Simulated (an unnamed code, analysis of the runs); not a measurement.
# Scatterers in a linear Li chain, part 3 of 4

Which defect blocks the current most, and in which spin?

unnamed code; DFT LDA, plane waves, PAW; relaxation of a chain's period (the session's first sound run).

So far. Step 2 (The relaxed wire): The cell's length comes to 2.991 Å with no moment. That is +26 % against the start, more than a small adjustment. Step 3 (The wire at its relaxed period): At the computed energy nearest the Fermi level there are 1 channel a spin, and the thermal average gives 1.000 G₀.

## (5) The open system, 15 atoms, spin collinear, defect CN placed at the side, top site

This step: DFT LDA, plane waves, PAW; transmission of a junction in a chain (unnamed code).

The cell is now read as a scatterer between two semi-infinite leads, named by two sites one period apart. The scattering states in its self-consistent potential are matched to the leads' states at each energy. One point across is taken, as for a wire in vacuum.

input.yaml reads:

```yaml
crystal:
  lattice:
    - [7.5, 0.0, 0.0]
    - [0.0, 7.5, 0.0]
    - [0.0, 0.0, 38.88144]
  atoms:
    - { symbol: Li, position: [0.5, 0.5, 0.0] }
    - { symbol: Li, position: [0.5, 0.5, 0.0769230769] }
    - { symbol: Li, position: [0.5, 0.5, 0.1538461538] }
    - { symbol: Li, position: [0.5, 0.5, 0.2307692308] }
    - { symbol: Li, position: [0.5, 0.3852292, 0.3743682076] }
    - { symbol: Li, position: [0.5, 0.7652493333, 0.4074655928] }
    - { symbol: Li, position: [0.5, 0.3662681333, 0.4599365919] }
    - { symbol: Li, position: [0.5, 0.7777612, 0.5051208494] }
    - { symbol: Li, position: [0.5, 0.3939122667, 0.5413155994] }
    - { symbol: Li, position: [0.5, 0.8813556, 0.7499655877] }
    - { symbol: Li, position: [0.5, 0.5, 0.7692307692] }
    - { symbol: Li, position: [0.5, 0.5, 0.8461538462] }
    - { symbol: Li, position: [0.5, 0.5, 0.9230769231] }
    - { symbol: C, position: [0.5, 0.6254369333, 0.4570891407] }
    - { symbol: "N", position: [0.5, 0.7835972, 0.4560646159], spin: 0.3 }
magnetization:
  spin_polarized: true
kpoints:
  mp_grid: { grid: [1, 1, 4] }
scf:
  occupations: { method: fermi_dirac, width: 0.05 }
hamiltonian:
  xc: lda
output:
  transmission:
    e_range: [-2, 2]
    de: 0.035
    kmesh: [1, 1]
    reduced_basis: true
    leads: [[12, 0]]
  dos: { projected: true, e_range: [-4, 3] }
  write_potential: true
  write_density: true
  volumetric_format: npy
  elf: true
```

Launch:

```sh
dft run input.yaml --threads 4 --pin off --max-ram 8192MiB --backend cpu --events-out ev --progress --plain --runs-dir out
```

Numbers of over 12 decimals in the logs are rounded to 6 here.

What it wrote:

```text
[...]
Crystal: 15 atoms, lattice volume = 2187.081 Å³
Basis set: ecut = 420 eV, 42761 PW (Γ)
Bands: 40, of which v1, the nominal top of the filled ones, is band 24 counted from 1 (23 counted from 0)
Symmetry: 2 space group operations
[...]
k-points: 3 of 4 (time reversal used)
[...]
Starting moments: Σ|m| = 0.3 μB on 1 of 15 sites
[...]
SCF iter   1: F=—  HF=-3236.462541 eV  |F-HF|=—  |Δ(HF+E_count)|=         —  Δρ=1.93e-2 (↑1.72e-2 ↓1.93e-2)  dr2=1.21e2  dr2_m=4.02e-2  M=0.010 μB ∫|m|=0.059 μB  β_m=0.30  ethr=3.10e-3  ⟨swp⟩=12.7  Hψ=1739  notcnv=0  defer=5
[...]
SCF iter  30: F=-3225.809959 eV  HF=-3225.809959 eV  |F-HF|=1.58e-10  |Δ(HF+E_count)|=  3.84e-10  Δρ=3.91e-8 (↑3.91e-8 ↓3.83e-8)  dr2=2.60e-11  dr2_m=2.94e-11  M=-0.000 μB ∫|m|=0.001 μB  ethr=1.00e-12  ⟨swp⟩=2.0  Hψ=344  notcnv=0
SCF 1 converged in 30 iterations: F = -3225.809959 eV  dr2 = 2.60e-11
[...]
transmission: 98 of 588 steps passed
transmission: 147 of 588 steps passed
[...]
transmission: 588 of 588 steps passed
SCF converged after 30 iterations
Magnetization: -0.0000 μB (24.0000 up, 24.0000 down)
Absolute magnetization: 0.0012 μB (∫|ρ↑−ρ↓|, with the PAW one-centre terms)
[...]
Per-site moments (μB) at R_I (Å): [(5.435153774710982e-6, 1.233738), (-1.183942037332986e-6, 1.233738), (1.9523922325471076e-5, 1.233738), (-4.041132823009139e-5, 1.233738), (1.841257309010884e-8, 1.289972), (-2.5983572123115954e-7, 0.781524), (6.730820554892821e-7, 0.803103), (-1.2092076046015957e-7, 0.787000), (9.225246871639127e-8, 1.308004), (3.738743623053864e-6, 1.219609), (9.284962487383792e-6, 1.219609), (-1.3169584765173845e-5, 1.233738), (1.1930843511410118e-5, 1.233738), (3.508251533154354e-7, 0.489584), (5.417817160205659e-7, 0.489584)]
Free energy (F): -3225.809959 eV
[...]
Internal energy: -3225.777424 eV  (E = F + TS)
E sigma→0 (E₀):  -3225.793691 eV
Entropy (-TS):   -0.032535 eV (-2.169 meV/atom)
Fermi energy:    -2.400585 eV
[...]
--- Band table (eV; the first three rows and the last of 6) ---
  k-point 0 ↑: bands = [... 20 lower, -3.0956, -3.0586, -2.8786, -2.5629, -2.2361, -1.9996, -1.7871, -1.6281, ... 12 higher]
  k-point 1 ↑: bands = [... 20 lower, -3.0966, -3.0573, -2.8792, -2.5622, -2.2387, -1.9918, -1.8016, -1.6143, ... 12 higher]
  k-point 2 ↑: bands = [... 20 lower, -3.0977, -3.0561, -2.8797, -2.5615, -2.2412, -1.9834, -1.8155, -1.6006, ... 12 higher]
  k-point 2 ↓: bands = [... 20 lower, -3.0976, -3.0561, -2.8797, -2.5616, -2.2410, -1.9834, -1.8155, -1.6006, ... 12 higher]
--- Transmission ---
  basis      : 497 plane waves across, 49 finite elements along
  points     : 1, standing for a mesh of 1 x 1
  unconverged: the k-mesh may be too coarse, since an axis without vacuum has one point: set a kmesh with more there, and mesh_tolerance
[...]
crystal 0  : Li1, at the sites [12, 0], period 2.9909 Å, over 20.94 Å; its Hamiltonian steps by up to 32.4 meV: too much for a lead, lay more layers or, if its atoms are ordered, name the step of that order
[...]
filled         : 5.8 meV over the level at which it is neutral
    channels       : 1.000000e0 up, 1.000000e0 down
[...]
junction   : crystal 0 to crystal 0, 1.50 to 37.39 Å
    transmission   : 1.371799e-4 up, 1.367529e-4 down
    error estimate : 1.535173e-8 up, 1.530232e-8 down from the reduction of the transverse basis, at the most 2.717606e-3 at 0.835000 eV
    conductance    : 2.0951e10 S/m² at 300 K (2.1103e10 on every other energy)
    error estimate : 0.7 % from the energy spacing and 0.0 % from band edges of the leads and from resonances (wavevectors taken as independent; lower de), 0.0 % from the reduction of the transverse basis, 47.7 % from the steps of its leads' Hamiltonians or their offsets (lay more layers), 4.2 % from the distance to neutral
    resistance     : 4.7723e1 Ω µm² beyond half of each lead's own
```

Elapsed: 99 s, on 4 threads of Intel Xeon Platinum 8259CL at 2.50GHz (Skylake/Cascade Lake), shared host; peak memory 2.3 GiB; 5.7 min of CPU time.

Numbers from this step:

- energy at zero smearing: -3225.7937 eV
- absolute moment: 0 μB
- transmission at the energy nearest the Fermi level, spin up: 1.37e-4
- transmission at the energy nearest the Fermi level, spin down: 1.37e-4
- channels at the energy nearest the Fermi level, spin up: 1
- channels at the energy nearest the Fermi level, spin down: 1
- step of the lead's Hamiltonian: 32.4 meV
- conductance of the junction: 1.52e-4 G₀

Table of transmission by energy, zero at the Fermi level:

```tsv
energy (eV)	spin up	spin down
-2.00	0	0
-1.90	0	0
-1.79	0	0
-1.69	0	0
-1.58	0	0
-1.48	0	0
-1.37	0	0
-1.23	0	0
-1.12	0	0
-1.02	0	0
-0.92	0	0
-0.81	0	0
-0.70	5.5e-4	5.5e-4
-0.60	2.3e-4	2.3e-4
-0.49	3.9e-5	3.9e-5
-0.39	2.4e-5	2.4e-5
-0.28	2.8e-5	2.8e-5
-0.18	4.5e-5	4.5e-5
-0.07	8.5e-5	8.5e-5
-0.01	1.4e-4	1.4e-4
0.07	2.3e-4	2.3e-4
0.17	5.8e-4	5.8e-4
0.28	0.00229	0.00229
0.38	0.0392	0.0393
0.41	0.154	0.154
0.48	0.0266	0.0267
0.59	0.0134	0.0134
0.69	0.0339	0.0339
0.80	0.320	0.320
0.83	0.669	0.675
0.91	0.00846	0.00846
1.01	0.00314	0.00314
1.11	0.00212	0.00212
1.22	0.00273	0.00273
1.36	0	0
1.47	0	0
1.57	0	0
1.68	0	0
1.78	0.00161	0.00161
1.89	0.00712	0.00712
1.99	0.0440	0.0440
```

Open channels of the lead against energy, zero at the Fermi level:

```tsv
energy (eV)	spin up	spin down
-0.810	0	0
-0.600	1	1
-0.390	1	1
-0.215	1	1
-0.005	1	1
0.205	1	1
0.415	1	1
0.590	1	1
0.800	1	1
1.010	1	1
1.185	1	1
1.395	0	0
1.605	0	0
1.815	2	2
```

Projected DOS an atom over height of the atomic layer and energy from the Fermi level. Layers: Li Li Li Li Li Li LiCN Li Li Li Li Li Li (hydrogen named only where alone); broadened by a Gaussian of 0.15 eV, since few k-points sample the long cell.

Ten even steps from '_' (0.00 states/eV) to '@' (2.17 states/eV), each cell a mean:
```
__________::--____::..____
__..::..____--____________
....::..____--__....____..
--__::::..__--__....____--
::::..--..__--____::__::::
::--__++__________::__++..
--==..**__________::__++::
==--**++..______....__--**
##**%%==@@--::--@@____..##
----::..##::..::%%__..__..
__________________++%%--__
__________________==**--__
__________________________
__________________________
__________________________
__________________________
__________________________
__________________________
__________________________
__________________________
__________________________
__________________________
```
Columns: height of the atomic layer (Å) from 0 to 35.9 (not evenly spaced); rows upwards: energy from the Fermi level (eV) from -3.98 to 1.47.

ELF in the cb plane at fractional x = 0.500, with atoms of Li and C and N within 0.2 Å of it. It is the smooth field of the valence electrons, not physical close to the nuclei.

Ten even steps from '0' (0.02 × 1e-1) to '9' (10.00 × 1e-1), each cell a mean:
```
99862000003799999610002566420001699999996100
99873100002799998200026888861000179999996100
99985100002799994002018999871141049999996100
99996300002799993059617855861796039999997200
99998410003799993079816733761797049999998200
99998620013799996037405777751252179999998300
33478731014899999410015654652001599999999500
00027841114899999963136632674237999999999610
66103852125899988997447899985469987899999710
99502852126997311488546999974478400038999720
99302852136971023028743322223684035103999820
21005842137940399506851046302782299601899830
10158741137940399506960189802882199601899830
77798631136950045117981068504994023103999820
99998520126984000159994001017998300038999720
99997310025898645799997200148999976799999610
99985200015899999999986321358999999999999500
99974100014899999998642100124799999999998400
99863100014799999985200000000269999999998200
99852000013799999951000011000026999999997200
```
Columns run along c (16.0 Å, from fractional 0.23 to 0.64 of the cell), rows up along b (7.5 Å). Atoms in or near the plane, at fractional coordinates: Li at (0.23, 0.50), Li at (0.37, 0.39), Li at (0.41, 0.77), Li at (0.46, 0.37), Li at (0.51, 0.78), Li at (0.54, 0.39), C at (0.46, 0.63), N at (0.46, 0.78).

Electrostatic potential energy in the cb plane at fractional x = 0.500, with atoms of Li and C and N within 0.2 Å of it. With pseudopotentials it is smooth inside the atoms' cores, unlike the true potential.

Ten even steps from '0' (-36 eV) to '9' (1 eV), each cell a mean:
```
99999999999999999999999999999999999999999999
99999999999999999988899999999888899999999999
99999999999999999876689744788556899999999999
99999999999999998741268200285103789999999999
99999999999999998720057200275002789999999999
99999999999999999842368400487435899999999999
88999999999999999887788300278878999999999999
77889999999999999999998200179999999999999999
23689999999999999999999621589999999999999999
00478999999999888899999987899999888889999999
01588999999998754689999876789998733688999999
56789999999998510379998731379998400378999999
88899999999998500379998610178998510378999999
99999999999998743689998732478998754688999999
99999999999998887899999876789999888889999999
99999999999999999999999988899999999999999999
99999999999999999999999999999999999999999999
99999999999999999999999999999999999999999999
99999999999999999999999999999999999999999999
99999999999999999999999999999999999999999999
```
Columns run along c (16.0 Å, from fractional 0.23 to 0.64 of the cell; values clipped at the 3rd and 97th percentile), rows up along b (7.5 Å). Atoms in or near the plane, at fractional coordinates: Li at (0.23, 0.50), Li at (0.37, 0.39), Li at (0.41, 0.77), Li at (0.46, 0.37), Li at (0.51, 0.78), Li at (0.54, 0.39), C at (0.46, 0.63), N at (0.46, 0.78).

Valence density in the cb plane at fractional x = 0.500, with atoms of Li and C and N within 0.2 Å of it. It is the smooth field of the valence electrons, not physical close to the nuclei.

Ten steps, logarithmic in the rise over the least value, from '0' (0.0 e/Å³) to '9' (7.3 e/Å³), each cell a mean:
```
00000000000000000000011100000000000000000000
00000000000000000001233321000000000000000000
00000000000000001212467642243000000000000000
00000000000000026853578753697300000000000000
00000000000000038973578853798300000000000000
00000000000000026753578753465100000000000000
00000000000000111212467753111110000000000000
00000000000000111112467653111110000000000000
10000000000001111112466642111111000000000000
20000000000001111111345432111111000000000000
10000000000014411111123321111136410000000000
00000000000059841111148731111279720000000000
00000000000059841100169941111269720000000000
00000000000025410000037720001124200000000000
00000000000000000000001100000000000000000000
00000000000000000000000000000000000000000000
00000000000000000000000000000000000000000000
00000000000000000000000000000000000000000000
00000000000000000000000000000000000000000000
00000000000000000000000000000000000000000000
```
Columns run along c (16.0 Å, from fractional 0.25 to 0.66 of the cell), rows up along b (7.5 Å). Atoms in or near the plane, at fractional coordinates: Li at (0.37, 0.39), Li at (0.41, 0.77), Li at (0.46, 0.37), Li at (0.51, 0.78), Li at (0.54, 0.39), C at (0.46, 0.63), N at (0.46, 0.78).

By hand: the program gives 2.0951 × 10^10 S/m² over the cell's cross-section of 56.25 Å² = 5.625 × 10^-19 m², so one cell conducts 1.178 × 10^-8 S. Divided by G0 = 2e²/h = 7.748 × 10^-5 S this is 1.5e-4 G0, a resistance of 84854 kΩ.

The conductance is 1.5e-4 G₀, with 1 spin-up and 1 spin-down channels open in the lead. At its weakest place the cell's atoms lie 8.90 Å apart, against 2.99 Å in the perfect wire: the wire is cut there, and this is tunnelling through vacuum. The lead's Hamiltonian steps by 32.4 meV, which the program calls too much for a lead. The largest term of the program's error estimate is 48 %.

## (6) Conductance and thermopower from T(E), 15 atoms

This step: Landauer integrals over the computed T(E), interpolated linearly between its energies (analysis of the runs above).

Conductance and thermopower are moments of T(E) over the thermal window; sliding the window along E stands for a gate that leaves T(E) rigid.

This step gave:

```
conductance at 300 K, interpolated from T(E) : 1.53e-4 G₀
thermopower at 300 K                         : -56.48 μV/K
Lorenz number over L0                        : 1.138
spin polarisation of the transmission        : 0.1555 %
```

T(E) held rigid; rough near sharp steps of T(E). Conductance at 300 K against shift of the leads' level:

```tsv
shift of the leads' level (eV)	conductance at 300 K (G₀)
-0.750	0.00104
-0.700	0.00371
-0.650	0.00438
-0.600	0.00159
0.200	0.00118
0.250	0.00299
0.300	0.00963
0.350	0.0319
0.400	0.0695
0.450	0.0653
0.500	0.0339
0.550	0.0191
0.600	0.0183
0.650	0.0321
0.700	0.0860
0.750	0.215
0.800	0.334
0.850	0.272
0.900	0.0885
0.950	0.0195
1.000	0.00585
1.050	0.00308
1.100	0.00238
1.150	0.00234
1.200	0.00289
1.250	0.00445
1.300	0.00652
1.350	0.00462
1.400	0.00121
```

T(E) held rigid; rough near sharp steps of T(E). Thermopower at 300 K against shift of the leads' level:

```tsv
shift of the leads' level (eV)	thermopower at 300 K (μV/K)
-0.750	-228
-0.700	-85.5
-0.600	180
0.200	-162
0.250	-208
0.350	-138
0.400	-42.9
0.450	49.2
0.550	53.1
0.600	-54.7
0.650	-147
0.750	-87.1
0.800	-17.7
0.850	76.3
0.950	284
1.000	226
1.050	103
1.150	-15.2
1.200	-50.3
1.250	-60.2
1.350	99.7
1.400	246
```

The two levels move by half the bias each and T(E) is held rigid. The current from the zero-bias T(E) by bias:

```tsv
bias (V)	current from the zero-bias T(E) (μA)
0.000	0
0.100	0.00122
0.200	0.00266
0.300	0.00467
0.400	0.00809
0.500	0.0156
0.600	0.0374
0.700	0.110
0.800	0.309
0.900	0.590
1.000	0.780
1.100	0.877
1.200	0.949
1.300	1.05
1.400	1.28
1.500	1.85
1.600	2.94
1.700	4.20
1.800	4.88
1.900	5.06
2.000	5.10
```

By hand, Mott's formula: S = −(π²k²T/3e) d ln T/dE, and π²k²T/3e = 7.33 μV/K × eV at 300 K. The computed T is 1.7e-4 at -0.075 eV and 4.6e-4 at +0.065 eV (both spins added), so d ln T/dE ≈ 7.07 per eV and S ≈ -51.8 μV/K, against -56.5 from the integrals.

The thermopower is -56.5 μV/K. The Lorenz ratio is 1.14, where the Wiedemann-Franz law gives 1.

(Continued in part 4 of 4.)

[Logs are printed without paths, hosts, clocks, repeated set-up lines and the standing remarks that a program may print on its own settings, such as how far it seeks lower states.]

[Hosts, paths, dates, database ids (printed as entryN), source tags and the programs' standing remarks are cut or masked in the printed files.]
